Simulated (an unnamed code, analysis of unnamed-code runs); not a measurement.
**What V_N adds to the absorption of AlN (P6_3mc)**

Aim: the independent-particle absorption of cells with V_N in several charge states. Model: a cell of 96 host atoms with 1 N taken out, relaxed beforehand.

Method: plane-wave PAW DFT, LDA; independent-particle dielectric function of a defect supercell, in the unnamed code.

This is a report of a sequence of runs, with most program output left out.

## (1) Set-up

The cell holds 95 atoms: 48 Al and 47 N. Its edges and angles: a = 10.700 Å, b = 10.700 Å, c = 9.887 Å, α = 90.0°, β = 90.0°, γ = 120.0°. It derives from AlN (space group P6_3mc). Nearest the centre at fractional (0.500, 0.667, 0.439): Al76 at 1.83 Å, Al30 at 1.85 Å, Al77 at 1.85 Å, Al73 at 1.90 Å, N90 at 2.97 Å, N33 at 3.01 Å, N80 at 3.01 Å, N35 at 3.02 Å.

The cell's shortest repeat is 9.9 Å.

## (2) The defect cell, charge 0, moment 1

Transitions between the cell's levels are summed on a mesh, with many empty bands, at the relaxed structure of each charge.

abs.q0_M1/input.yaml reads:

```yaml
crystal:
  lattice:
    - [9.26631342, 5.34990855, 0.0]
    - [-9.26631342, 5.34990855, 0.0]
    - [0.0, 0.0, 9.8865429]
  atoms:
    - { symbol: Al, position: [0.00027228104, 0.16660850268, 0.24925657733] }
    - { symbol: Al, position: [0.16589148811, -0.00013120288, 0.24906264242] }
    - { symbol: Al, position: [0.33407034129, 0.33361464291, 0.2488689649] }
    - { symbol: Al, position: [0.00345707429, 0.33359352508, 0.49919927109] }
    - { symbol: Al, position: [0.16571514209, 0.16455639828, 0.49948428012] }
    - { symbol: Al, position: [0.33291830626, 9.311209e-05, 0.49846913873] }
    - { symbol: "N", position: [0.00184659707, 0.33444249808, 0.19127759933] }
    - { symbol: "N", position: [0.16678545466, 0.16699963121, 0.19008637775] }
    - { symbol: "N", position: [0.33265877149, 0.00062902965, 0.18922586044] }
    - { symbol: "N", position: [-0.0002320287, 0.16501272831, 0.44024763964] }
    - { symbol: "N", position: [0.1641979491, -0.00248611278, 0.44012293726] }
    - { symbol: "N", position: [0.33237321427, 0.32935841597, 0.43922259217] }
    - { symbol: Al, position: [0.00032286102, 0.16593143839, 0.74924222569] }
    - { symbol: Al, position: [0.1667499723, -0.00141453712, 0.74897002492] }
    - { symbol: Al, position: [0.33316259878, 0.33125562928, 0.75092897837] }
    - { symbol: Al, position: [0.00068911331, 0.33331968925, 0.99996761666] }
    - { symbol: Al, position: [0.16660269003, 0.16609742785, 0.99942403106] }
    - { symbol: Al, position: [0.33342377469, -0.00046886302, 0.99796093966] }
    - { symbol: "N", position: [0.00031752836, 0.33234147891, 0.69005027727] }
    - { symbol: "N", position: [0.16682174934, 0.1653151916, 0.69057507189] }
    - { symbol: "N", position: [0.33364877643, -0.00085102053, 0.68920715852] }
    - { symbol: "N", position: [0.00023565677, 0.16652231747, 0.94033431976] }
    - { symbol: "N", position: [0.16641546616, -0.00067586103, 0.94009235225] }
    - { symbol: "N", position: [0.33365869049, 0.33292977153, 0.94171304946] }
    - { symbol: Al, position: [0.00023347241, 0.66659000749, 0.24925505206] }
    - { symbol: Al, position: [0.16935844863, 0.50143381695, 0.25037294927] }
    - { symbol: Al, position: [0.33298044433, 0.83437773063, 0.24738604241] }
    - { symbol: Al, position: [-0.00295404876, 0.83038781113, 0.49919996916] }
    - { symbol: Al, position: [0.16799185434, 0.66591080641, 0.49884196073] }
    - { symbol: Al, position: [0.34315751842, 0.49952952303, 0.50365302333] }
    - { symbol: "N", position: [-0.00133935175, 0.832850426, 0.19127477602] }
    - { symbol: "N", position: [0.1670900399, 0.66691685931, 0.18981797023] }
    - { symbol: "N", position: [0.33650151206, 0.50269124674, 0.19180735947] }
    - { symbol: "N", position: [0.0007382361, 0.66549819214, 0.44024675136] }
    - { symbol: "N", position: [0.1744832259, 0.50163449293, 0.44180111585] }
    - { symbol: "N", position: [0.33249854942, 0.83365051188, 0.43851499716] }
    - { symbol: Al, position: [0.00017932981, 0.66585953348, 0.74924152303] }
    - { symbol: Al, position: [0.16600152707, 0.49869649759, 0.75009128737] }
    - { symbol: Al, position: [0.33378595816, 0.8318451444, 0.74546649364] }
    - { symbol: Al, position: [-0.00018596758, 0.8328824822, 0.99996522849] }
    - { symbol: Al, position: [0.16717315115, 0.66672492989, 0.99852476272] }
    - { symbol: Al, position: [0.33444698733, 0.50066188232, 0.99911156024] }
    - { symbol: "N", position: [0.00018253569, 0.83227347391, 0.69005019566] }
    - { symbol: "N", position: [0.16639402628, 0.66516350974, 0.68961418221] }
    - { symbol: "N", position: [0.33145679431, 0.49689024077, 0.69425936307] }
    - { symbol: "N", position: [0.00026816811, 0.6665381221, 0.94033335112] }
    - { symbol: "N", position: [0.16704829983, 0.49981762935, 0.94130482365] }
    - { symbol: "N", position: [0.3331428878, 0.83305463806, 0.93657378607] }
    - { symbol: Al, position: [0.50025377724, 0.16669200001, 0.24862569607] }
    - { symbol: Al, position: [0.66752273633, 0.00164891074, 0.24738977964] }
    - { symbol: Al, position: [0.83461410504, 0.33423010155, 0.24906307569] }
    - { symbol: Al, position: [0.50024851024, 0.33309457828, 0.49940207991] }
    - { symbol: Al, position: [0.66759010206, 0.16743522913, 0.49847240221] }
    - { symbol: Al, position: [0.83251479603, -0.00182473067, 0.49884239929] }
    - { symbol: "N", position: [0.50025220111, 0.33313525474, 0.19009791602] }
    - { symbol: "N", position: [0.66784768278, 0.16822399913, 0.18922439169] }
    - { symbol: "N", position: [0.83341422454, 7.863666e-05, 0.18981783953] }
    - { symbol: "N", position: [0.50025233194, 0.16617326018, 0.43976416754] }
    - { symbol: "N", position: [0.66801818848, 0.0014246941, 0.43851735052] }
    - { symbol: "N", position: [0.83630808026, 0.33357751441, 0.44012347688] }
    - { symbol: Al, position: [0.50025006466, 0.16561345766, 0.74850039522] }
    - { symbol: Al, position: [0.66671867993, -0.00168690573, 0.74546721973] }
    - { symbol: Al, position: [0.8337511366, 0.33208904155, 0.74897009562] }
    - { symbol: Al, position: [0.50025223843, 0.33253961739, 0.99964082675] }
    - { symbol: Al, position: [0.66708009932, 0.1663600189, 0.99796054583] }
    - { symbol: Al, position: [0.83333053982, -0.0001970647, 0.99852421789] }
    - { symbol: "N", position: [0.50024914829, 0.33243391977, 0.69074031201] }
    - { symbol: "N", position: [0.66685298508, 0.16575352285, 0.68921000248] }
    - { symbol: "N", position: [0.83410864199, -0.00097701877, 0.68961305696] }
    - { symbol: "N", position: [0.50025105373, 0.16619487622, 0.93950453821] }
    - { symbol: "N", position: [0.66736048007, 0.00016342434, 0.93657400746] }
    - { symbol: "N", position: [0.83408927989, 0.33316156715, 0.94009253737] }
    - { symbol: Al, position: [0.50026426945, 0.67532099155, 0.2479441824] }
    - { symbol: Al, position: [0.66643412179, 0.49979375415, 0.24886608708] }
    - { symbol: Al, position: [0.83115063798, 0.83233080388, 0.2503766881] }
    - { symbol: Al, position: [0.50026486339, 0.83163483284, 0.48915276035] }
    - { symbol: Al, position: [0.65732459219, 0.65663719897, 0.50363683993] }
    - { symbol: Al, position: [0.83478505412, 0.49910064134, 0.49948209341] }
    - { symbol: "N", position: [0.50024977382, 0.83959933699, 0.18332689204] }
    - { symbol: "N", position: [0.6640149727, 0.66644088491, 0.1917947526] }
    - { symbol: "N", position: [0.83371963487, 0.50046641313, 0.19008561098] }
    - { symbol: "N", position: [0.66811879168, 0.49724389759, 0.43922192839] }
    - { symbol: "N", position: [0.82602522056, 0.8274105353, 0.4418038358] }
    - { symbol: Al, position: [0.5002478766, 0.66407286082, 0.74728478333] }
    - { symbol: Al, position: [0.6673357755, 0.49834832287, 0.75092156931] }
    - { symbol: Al, position: [0.83449602178, 0.8329449806, 0.75008337114] }
    - { symbol: Al, position: [0.50025063237, 0.83466911116, 0.99443888071] }
    - { symbol: Al, position: [0.66605900079, 0.6664658369, 0.9991042783] }
    - { symbol: Al, position: [0.83390002956, 0.49974676351, 0.99942264668] }
    - { symbol: "N", position: [0.50025342908, 0.82968823243, 0.68294632475] }
    - { symbol: "N", position: [0.66903496578, 0.66568736578, 0.69424458722] }
    - { symbol: "N", position: [0.83367783255, 0.49874684614, 0.69057290908] }
    - { symbol: "N", position: [0.50025235391, 0.6671923512, 0.93894070472] }
    - { symbol: "N", position: [0.6668444666, 0.49952245673, 0.94170598977] }
    - { symbol: "N", position: [0.83345507156, 0.83302128088, 0.94129692634] }
  host:
    repeats: [2, 2, 2]
    atoms:
      - { symbol: Al, position: [0.0, 0.33333333, 0.49700755] }
      - { symbol: Al, position: [0.33333333, 0.0, 0.49700755] }
      # ... 10 more atoms of the perfect host
basis:
  ecutwfc: 420
  xc_grid: 2
hamiltonian:
  xc: lda
kpoints:
  mp_grid: { grid: [1, 1, 1] }
magnetization:
  spin_polarized: true
  initial_magnetization: 1
  spin_locking: { lock_magnetization: hard }
scf:
  occupations: { method: fermi_dirac, width: 0.01 }
  max_iter: 80
  n_extra_bands: 209
output:
  optics:
    e_range: [0.0, 8.0]
    de: 0.025
    sigma: 0.2
    kdotp_interpolation: "off"
    nscf_kmesh: { grid: [2, 2, 2] }
checkpoint:
  read: "../q0_M1.relax_smeared.run"
```

Started as:

```
$ dft run input.yaml --threads 4 --pin off --max-ram 14131MiB --backend cpu --events-out ev --progress --plain --runs-dir out
```

It took 19 min on 4 threads of Arm Neoverse N1, shared host; peak memory 7.6 GiB; 77 min of CPU time.

## (3) The defect cell, charge +1

The input abs.qp1/input.yaml repeats abs.q0_M1/input.yaml but for the atoms, which stand at this state's minimum, and these sections:

```yaml
total_charge: 1
checkpoint:
  read: "../qp1.relax_smeared.run"
```

Left out against it: magnetization.

Wall time 10 min (4 threads); peak memory 6.6 GiB.

## (4) The defect cell, charge +2, moment 1

abs.qp2_M1/input.yaml differs from abs.q0_M1/input.yaml in the positions (at this state's minimum) and in:

```yaml
total_charge: 2
checkpoint:
  read: "../qp2_M1.relax_smeared.run"
```

Elapsed: 9.3 min, on 4 threads; peak memory 6.6 GiB; 37 min of CPU time.

## (5) The perfect host on the matching mesh

The host's mesh is the supercell's, unfolded, so that both sums run over the same wave vectors; the defect cells' densities come from the zone centre alone.

abs.host/input.yaml reads:

```yaml
crystal:
  lattice:
    - [4.6331567113, 2.6749542745, 0.0]
    - [-4.6331567113, 2.6749542745, 0.0]
    - [0.0, 0.0, 4.9432714517]
  atoms:
    - { symbol: Al, position: [0.0, 0.3333333333, 0.4970075495] }
    - { symbol: Al, position: [0.3333333333, 0.0, 0.4970075495] }
    - { symbol: Al, position: [0.6666666667, 0.6666666666, 0.4970075495] }
    - { symbol: Al, position: [0.0, 0.6666666667, 0.9970075495] }
    - { symbol: Al, position: [0.3333333333, 0.3333333334, 0.9970075495] }
    - { symbol: Al, position: [0.6666666667, 0.0, 0.9970075495] }
    - { symbol: "N", position: [0.0, 0.6666666667, 0.3789924505] }
    - { symbol: "N", position: [0.3333333333, 0.3333333334, 0.3789924505] }
    - { symbol: "N", position: [0.6666666667, 0.0, 0.3789924505] }
    - { symbol: "N", position: [0.0, 0.3333333333, 0.8789924505] }
    - { symbol: "N", position: [0.3333333333, 0.0, 0.8789924505] }
    - { symbol: "N", position: [0.6666666667, 0.6666666666, 0.8789924505] }
basis:
  ecutwfc: 420
  xc_grid: 2
hamiltonian:
  xc: lda
kpoints:
  mp_grid: { grid: [4, 4, 4] }
scf:
  occupations: { method: fixed }
  n_extra_bands: 24
output:
  optics:
    e_range: [0.0, 8.0]
    de: 0.025
    sigma: 0.2
    kdotp_interpolation: "off"
    nscf_kmesh: { grid: [4, 4, 4] }
```

The job ended after 8.7 s (4 threads; peak memory 0.46 GiB; 31 s of CPU time).

## (6) Compared

Table of mean ε₂ by photon energy; read off at these points:

| photon energy (eV) | host | charge 0 | charge +1 | charge +2 |
| --- | --- | --- | --- | --- |
| 0.250 | 0 | 1.4e-5 | 0 | 0 |
| 0.500 | 0 | 0.00207 | 0 | 0 |
| 0.750 | 0 | 0.0161 | 0 | 0.00489 |
| 1.000 | 0 | 0.0399 | 0 | 0.125 |
| 1.250 | 0 | 0.0830 | 0 | 0.301 |
| 1.500 | 0 | 0.151 | 0 | 0.262 |
| 1.750 | 0 | 0.166 | 0 | 0.252 |
| 2.000 | 0 | 0.355 | 0 | 0.277 |
| 2.250 | 0 | 0.525 | 0 | 0.243 |
| 2.500 | 0 | 0.350 | 0 | 0.161 |
| 2.750 | 0 | 0.283 | 0 | 0.252 |
| 3.000 | 0 | 0.192 | 1.8e-5 | 0.216 |
| 3.250 | 0 | 0.328 | 0.0187 | 0.329 |
| 3.500 | 0 | 0.721 | 0.995 | 1.51 |
| 3.750 | 0 | 1.11 | 3.05 | 0.952 |
| 4.000 | 0.00442 | 1.83 | 0.977 | 0.229 |
| 4.250 | 0.181 | 0.814 | 0.338 | 0.297 |
| 4.500 | 0.648 | 0.806 | 0.816 | 0.685 |
| 4.750 | 0.488 | 1.26 | 1.25 | 0.980 |
| 5.000 | 0.0267 | 0.896 | 0.911 | 0.823 |
| 5.250 | 0.104 | 0.854 | 1.05 | 1.03 |
| 5.500 | 1.42 | 1.26 | 1.16 | 1.54 |
| 5.750 | 2.17 | 2.19 | 2.07 | 1.91 |
| 6.000 | 1.39 | 2.77 | 2.82 | 2.55 |
| 6.250 | 3.21 | 3.41 | 3.27 | 3.67 |
| 6.500 | 6.51 | 5.56 | 5.57 | 6.05 |
| 6.750 | 8.13 | 7.31 | 7.11 | 6.57 |
| 7.000 | 8.63 | 7.86 | 7.76 | 7.22 |
| 7.075 | 8.88 | 8.10 | 8.07 | 7.51 |
| 7.250 | 6.47 | 7.43 | 7.50 | 7.63 |
| 7.500 | 8.38 | 7.94 | 7.79 | 7.91 |
| 7.700 | 11.1 | 9.39 | 9.50 | 9.08 |
| 7.750 | 10.9 | 9.36 | 9.51 | 9.12 |
| 8.000 | 6.56 | 6.96 | 6.86 | 6.95 |

## (7) Summary of results

| Property | Result |
| --- | --- |
| direct onset of the host (ε₂ over 0.05) | 4.15 eV |
| tallest peaks under the host's onset, charge 0 | 1.23 eV (ε₂ 0.08), 1.62 eV (ε₂ 0.19), 2.20 eV (ε₂ 0.54), 3.95 eV (ε₂ 1.89) |
| tallest peaks under the host's onset, charge plus 1 | 3.73 eV (ε₂ 3.07) |
| tallest peaks under the host's onset, charge plus 2 | 1.32 eV (ε₂ 0.32), 2.10 eV (ε₂ 0.30), 2.85 eV (ε₂ 0.28), 3.55 eV (ε₂ 1.60) |

In words: At charge 0, the defect absorbs under the host's onset, first at 1.23 eV. At charge +1, the defect absorbs under the host's onset, first at 3.73 eV. At charge +2, the defect absorbs under the host's onset, first at 1.32 eV. Heights belong to one defect in 95 atoms, a concentration far above any doping. Independent particles: no excitons, no local fields and no lattice relaxation, on a coarse mesh: a row of peaks from a defect level into a band is a continuum sampled at few points, and ripples above the gap aren't structure. The onset is that of direct transitions, less the broadening. What this leaves open: sampling at the zone centre alone can move energies of charged and open-shell states by tenths of an eV or more in cells of this size; LDA makes the gap too small and tends to spread out bound carriers.

[Logs are printed without paths, hosts, clocks, repeated set-up lines and the standing remarks that a program may print on its own settings, such as how far it seeks lower states.]

[Hosts, paths, dates, database ids (printed as entryN), source tags and the programs' standing remarks are cut or masked in the printed files.]

[For some hosts the program warned that the k-mesh of the response run may be too coarse for force constants and the static dielectric constant; such warnings are not shown here.]
